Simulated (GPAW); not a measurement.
# Collinear magnetic orders of 1 ML Ni on Ru(0001), fcc site, 3 substrate layers with GPAW

Does 1 ML Ni on Ru(0001), fcc site, 3 substrate layers prefer parallel or opposed moments, or none?

Method: PBE; plane waves with GPAW's PAW setups, scalar-relativistic, in GPAW 26.7.0.

## (1) Set-up

The cell holds 4 atoms: 3 Ru and 1 Ni. Cell: a = 2.706 Å, b = 2.706 Å, c = 20.351 Å, α = 90.0°, β = 90.0°, γ = 120.0°. pseudomorphic film on the substrate's lattice, hard-sphere layer spacings, unrelaxed, 14 A of vacuum. Vacuum lies along c.

## (2) Start 1: ferro +

The parallel start comes first: it fits the smallest cell, keeps the most symmetry and shows whether parallel moments form.

Contents of order1.py:

```python
import json
import numpy as np
from ase import Atoms
from ase.parallel import paropen, parprint
from gpaw import GPAW

atoms = Atoms(['Ru', 'Ru', 'Ru', 'Ni'],
    cell=[[2.7058, 0.0, 0.0],
         [-1.3529, 2.343292, 0.0],
         [0.0, 0.0, 20.351364]],
    scaled_positions=[[0.0, 0.0, 0.343957],
         [0.666667, 0.333333, 0.449157],
         [0.0, 0.0, 0.554356],
         [0.333333, 0.666667, 0.656043]],
    pbc=True,
    magmoms=[0.0, 0.0, 0.0, 1.0])
atoms.calc = GPAW(mode={'name': 'pw', 'ecut': 500},
    xc='PBE',
    kpts={'size': (14, 14, 1), 'gamma': True},
    occupations={'name': 'fermi-dirac', 'width': 0.05},
    convergence={'density': 1e-05, 'energy': 1e-05},
    maxiter=250,
    symmetry={'tolerance': 1e-4},
    txt='order1.txt')
e = atoms.get_potential_energy(force_consistent=True)
res = {'free_energy': e, 'energy_sigma0': atoms.get_potential_energy(), 'fermi_energy': atoms.calc.get_fermi_level()}
res['moments'] = atoms.get_magnetic_moments().tolist()
res['total'] = atoms.get_magnetic_moment()
parprint('site moments (muB):', np.round(res['moments'], 3))
parprint(f"total moment: {res['total']:.3f} muB")
parprint(f'free energy: {e:.6f} eV')
atoms.calc.write('order1.gpw')
with paropen('results.json', 'w') as f:
    json.dump(res, f)
```

Started as:

```bash
> OMP_NUM_THREADS=1 mpirun -n 4 gpaw python order1.py > order1.log
```

Numbers of over 12 decimals in the logs are rounded to 6 here.

Output:

```text
site moments (muB): [-0.036 -0.055  0.074  0.442]
total moment: 0.400 muB
free energy: -33.593355 eV

--- order1.txt ---
Input parameters:
  mode=PW(ecut=500),
  convergence={'density': 1e-05, 'energy': 1e-05},
  kpts=MonkhorstPack(size=(14, 14, 1), gamma=True),
  maxiter=250,
  occupations=Occupations(name='fermi-dirac', width=0.05),
  symmetry=Symmetry(tolerance=0.0001),
  xc=XC(name='PBE')

Diagonalizing LCAO Hamiltonian
Converting LCAO to pw mode

        Ni

       Ru

           Ru

       Ru

Atoms  # Å, Bohr magnetons
|   | symbol |         x |        y |         z |    initial magnetic moments |
|---|--------|-----------|----------|-----------|-----------------------------|
| 0 |     Ru |  0.000000 | 0.000000 |  6.999994 | ( 0.0000,  0.0000,  0.0000) |
| 1 |     Ru |  1.352901 | 0.781097 |  9.140958 | ( 0.0000,  0.0000,  0.0000) |
| 2 |     Ru |  0.000000 | 0.000000 | 11.281901 | ( 0.0000,  0.0000,  0.0000) |
| 3 |     Ni | -0.000001 | 1.562195 | 13.351370 | ( 0.0000,  0.0000,  1.0000) |

Unit cell  # Å
| periodic |         x |        y |         z |   lengths |     angles |
|----------|-----------|----------|-----------|-----------|------------|
|      yes |  2.705800 | 0.000000 |  0.000000 |  2.705800 |  90.000000 |
|      yes | -1.352900 | 2.343292 |  0.000000 |  2.705800 |  90.000000 |
|      yes |  0.000000 | 0.000000 | 20.351364 | 20.351364 | 119.999995 |

Number of symmetries: 6

BZ-sampling:
  Number of BZ points: 196
  Number of IBZ points: 24

  Monkhorst-Pack size: [14, 14, 1]
  Monkhorst-Pack shift: [0.035714, 0.035714, 0.0]

K-points  # in reciprocal-cell coordinates
|     |                                coordinates |     weight |
|-----|--------------------------------------------|------------|
|   0 | (  0.00000000,   0.00000000,   0.00000000) | 0.00510204 |
|   1 | (  0.07142857,   0.00000000,   0.00000000) | 0.03061224 |
|   2 | (  0.14285714,  -0.07142857,   0.00000000) | 0.03061224 |
|   3 | (  0.14285714,   0.00000000,   0.00000000) | 0.03061224 |
|   4 | (  0.21428571,  -0.07142857,   0.00000000) | 0.06122449 |
|   5 | (  0.21428571,   0.00000000,   0.00000000) | 0.03061224 |
|   6 | (  0.28571429,  -0.14285714,   0.00000000) | 0.03061224 |
|   7 | (  0.28571429,  -0.07142857,   0.00000000) | 0.06122449 |
|   8 | (  0.28571429,   0.00000000,   0.00000000) | 0.03061224 |
|   9 | (  0.35714286,  -0.14285714,   0.00000000) | 0.06122449 |
| ... |                                            |            |
|  23 | (  0.50000000,   0.50000000,   0.00000000) | 0.01530612 |

Plane wave coefficients: 3321
Cutoff: 500.0 eV

Spin-components: 2 (collinear spins)
Bands:           43
Projectors:      24
Spin-degeneracy: 1
Datatype:        complex128

Parallelization:
  kpt:    4
  domain: 1
  band:   1

Density:
  Valence electrons: 64.0
  Components: 2
  Grid points: [ 14  14 105]
  Charge: 0.0  # |e|

Potential:
  Grid points: [ 14  14 105]

species:
  Ru:
    name:    Ruthenium
    Z:       44.0
    valence: 16
    core:    28
    charge:  0.0  # [|e|]
    compensation charges:
      type: gauss
      rc: 0.39  # [Å]
      lmax: 2
    cutoffs:
      filter: 2.16  # [Å]
      core: 1.30  # [Å]
    projectors
    | kind |    occ | energy [eV] | rcut [Å] |
    |------|--------|-------------|----------|
    |   4s |  2.000 |     -76.316 |    1.281 |
    |   5s |  1.000 |      -4.236 |    1.281 |
    |   4p |  6.000 |     -46.423 |    1.286 |
    |   5p |  0.000 |      -0.913 |    1.286 |
    |   4d |  7.000 |      -5.203 |    1.254 |
    |    d |        |      22.008 |    1.254 |

    Using partial waves for Ru as LCAO basis

  Ni:
    name:    Nickel
    Z:       28.0
    valence: 16
    core:    12
    charge:  0.0  # [|e|]
    compensation charges:
      type: gauss
      rc: 0.36  # [Å]
      lmax: 2
    cutoffs:
      filter: 2.14  # [Å]
      core: 1.98  # [Å]
    projectors
    | kind |    occ | energy [eV] | rcut [Å] |
    |------|--------|-------------|----------|
    |   4s |  2.000 |      -5.642 |    1.164 |
    |   3p |  6.000 |     -71.394 |    1.207 |
    |   4p |  0.000 |      -1.226 |    1.207 |
    |   3d |  8.000 |      -8.875 |    1.138 |
    |    s |        |      21.570 |    1.164 |
    |    d |        |      18.337 |    1.138 |

    Using partial waves for Ni as LCAO basis

Reference energy: -411103.373396  # eV

eigensolver:
  PPCG
  Converge bands: occupied
  niter=2

density mixing:
  MSR1-Mixer
  Pratt-step length: 0.05
  Maximum mixing coefficient: 0.75
  Old densities: 10
  SVD Regularization: 0.005
  Good broyden scale: 1.0
  Trust region scale: 1.0
  Backstep threshold: 4.0
  History deletion threshold: 6.0
  Fourier metric: weight=20.0, sigma=0.015

occupation numbers:
  Fermi-Dirac:
    width: 0.0500  # eV

poisson solver:
  ecut: 4000.0  # eV

xc functional:
  name: PBE with 2 nearest neighbor stencil

convergence criteria:
- Maximum integral of absolute [dens]ity change: 1e-05 electrons / valence electron
- Maximum [total energy] change in last 3 cyles: 1e-05 eV / valence electron
- Maximum integral of absolute [eigenst]ate change: 4e-08 eV^2 / valence electron
maximum number of iterations: 250

SCF iterations
|iter     |      energy | eigst |  dens |  magmom |
|---------|-------------|-------|-------|---------|
|iter:   1|       0s |  -38.889469 | +0.32 |       |  +1.0010|
|iter:   2|       3s |  -42.978385 | -0.95 | -0.95 |  +0.9548|
|iter:   3|       5s |  -37.360411 | -1.30 | -0.78 |  +0.9756|
|iter:   4|       8s |  -34.891576 | -1.65 | -0.99 |  +0.9194|
|iter:   5|      10s |  -35.116929 | -1.71 | -1.25 |  +0.8621|
|iter:   6|      13s |  -34.498266 | -1.69 | -1.16 |  +0.8856|
|iter:   7|      16s |  -33.883408 | -1.74 | -1.20 |  +0.8137|
|iter:   8|      18s |  -33.611335 | -1.88 | -1.46 |  +0.7659|
|iter:   9|      21s |  -33.571575 | -2.91 | -1.73 |  +0.7499|
|iter:  10|      24s |  -33.575122 | -3.26 | -1.87 |  +0.7067|
|iter:  11|      26s |  -33.583773 | -3.14 | -1.93 |  +0.6678|
|iter:  12|      29s |  -33.574485 | -3.67 | -1.86 |  +0.6046|
|iter:  13|      32s |  -33.580681 | -3.55 | -2.08 |  +0.5287|
|iter:  14|      35s |  -33.573895 | -4.12 | -2.21 |  +0.5019|
|iter:  15|      38s |  -33.574032 | -4.46 | -2.53 |  +0.4758|
|iter:  16|      41s |  -33.574303c| -4.26 | -2.73 |  +0.4393|
|iter:  17|      44s |  -33.574155c| -4.64 | -2.84 |  +0.4207|
|iter:  18|      46s |  -33.574548c| -5.01 | -3.12 |  +0.4136|
|iter:  19|      49s |  -33.574137c| -5.29 | -2.96 |  +0.4121|
|iter:  20|      52s |  -33.574194c| -5.70 | -3.27 |  +0.4103|
|iter:  21|      55s |  -33.574148c| -6.01 | -3.47 |  +0.4092|
|iter:  22|      58s |  -33.574155c| -6.29 | -3.77 |  +0.4072|
|iter:  23|      61s |  -33.574131c| -6.19 | -3.62 |  +0.4039|
|iter:  24|      64s |  -33.574143c| -6.25 | -3.78 |  +0.4015|
|iter:  25|      66s |  -33.574122c| -6.96 | -3.82 |  +0.3988|
|iter:  26|      69s |  -33.574122c| -7.27 | -4.41 |  +0.3991|
|iter:  27|      72s |  -33.574128c| -7.32 | -4.28 |  +0.3994|
|iter:  28|      74s |  -33.574130c| -7.74c| -4.74 |  +0.3999|
|iter:  29|      75s |  -33.574131c| -7.77c| -4.97 |  +0.4000|
|iter:  30|      76s |  -33.574131c| -8.05c| -5.11c|  +0.4000|

Converged in 30 steps
Energy contributions relative to reference atoms: (reference = -411103.373396)

Energy contributions:
  Kinetic:         -13.592196
  Coulomb:           2.493214
  Zero:             -0.452462
  External:          0.000000
  Xc:              -22.003462
  Entropy:          -0.038449
  Spinorbit:         0.000000
  ----------------------------
  Free energy:     -33.593355
  Extrapolated:    -33.574131

dipole moment: (-8.154020, -17.115185, 0.025973)  # |e|*Ang

Total magnetic moment: (0.000000, 0.000000, 0.400009)

Local magnetic moments
|        x |        y |         z |
|----------|----------|-----------|
| 0.000000 | 0.000000 | -0.035561 |  # Ru   0
| 0.000000 | 0.000000 | -0.054770 |  # Ru   1
| 0.000000 | 0.000000 |  0.074065 |  # Ru   2
| 0.000000 | 0.000000 |  0.442144 |  # Ni   3

Fermi level: 2.069
Eigenvalues  # (at kpt = [0.000, 0.000, 0.000])
| band index |      eig [eV] | occ [0-1] |      eig [eV] | occ [0-1] |
|------------|---------------|-----------|---------------|-----------|
|          0 |       -71.088 |     1.000 |       -71.125 |     1.000 |
|        ... |               |           |               |           |
|         26 |         0.135 |     1.000 |         0.138 |     1.000 |
|         27 |         0.345 |     1.000 |         0.760 |     1.000 |
|         28 |         0.345 |     1.000 |         0.760 |     1.000 |
|         29 |         0.406 |     1.000 |         0.797 |     1.000 |
|         30 |         1.282 |     1.000 |         1.537 |     1.000 |
|         31 |         1.282 |     1.000 |         1.537 |     1.000 |
|         32 |         1.532 |     1.000 |         1.617 |     1.000 |
|         33 |         1.532 |     1.000 |         1.617 |     1.000 |
|         34 |         2.133 |     0.219 |         2.148 |     0.172 |
|         35 |         2.684 |     0.000 |         2.722 |     0.000 |
|         36 |         2.684 |     0.000 |         2.722 |     0.000 |
|         37 |         3.173 |     0.000 |         3.171 |     0.000 |
|         38 |         3.213 |     0.000 |         3.209 |     0.000 |
|         39 |         3.213 |     0.000 |         3.209 |     0.000 |
|         40 |         6.715 |     0.000 |         6.717 |     0.000 |
|         41 |         7.102 |     0.000 |         7.107 |     0.000 |
|         42 |         8.528 |     0.000 |         8.536 |     0.000 |

No gap
No difference between direct/indirect transitions
```

Run time: 84 s. Hardware: 4 MPI ranks of Arm Neoverse V1, shared host; peak memory 0.96 GiB.

Spin moment in the augmentation sphere by atom:

```tsv
atom	spin moment in the augmentation sphere (μB)
Ru1	-0.036
Ru2	-0.055
Ru3	0.074
Ni4	0.442
```

This step gave:

```
magnetization : 0.4000 μB
final state   : ferromagnetic
```

After 30 cycles the largest moment stands at 0.442 μB.

(Part 1 of 2 ends here.)

[Logs and program files are shortened in this print: banners, set-up blocks, solver, clock and traceback lines can be left out without a mark of their own.]

[Logs are printed without paths, hosts, clocks, repeated set-up lines and the standing remarks that a program may print on its own settings, such as how far it seeks lower states.]

[Hosts, paths, dates, database ids (printed as entryN), source tags and the programs' standing remarks are cut or masked in the printed files.]

[Where a cell is said to come from a database of computed structures, the database is the Materials Project.]
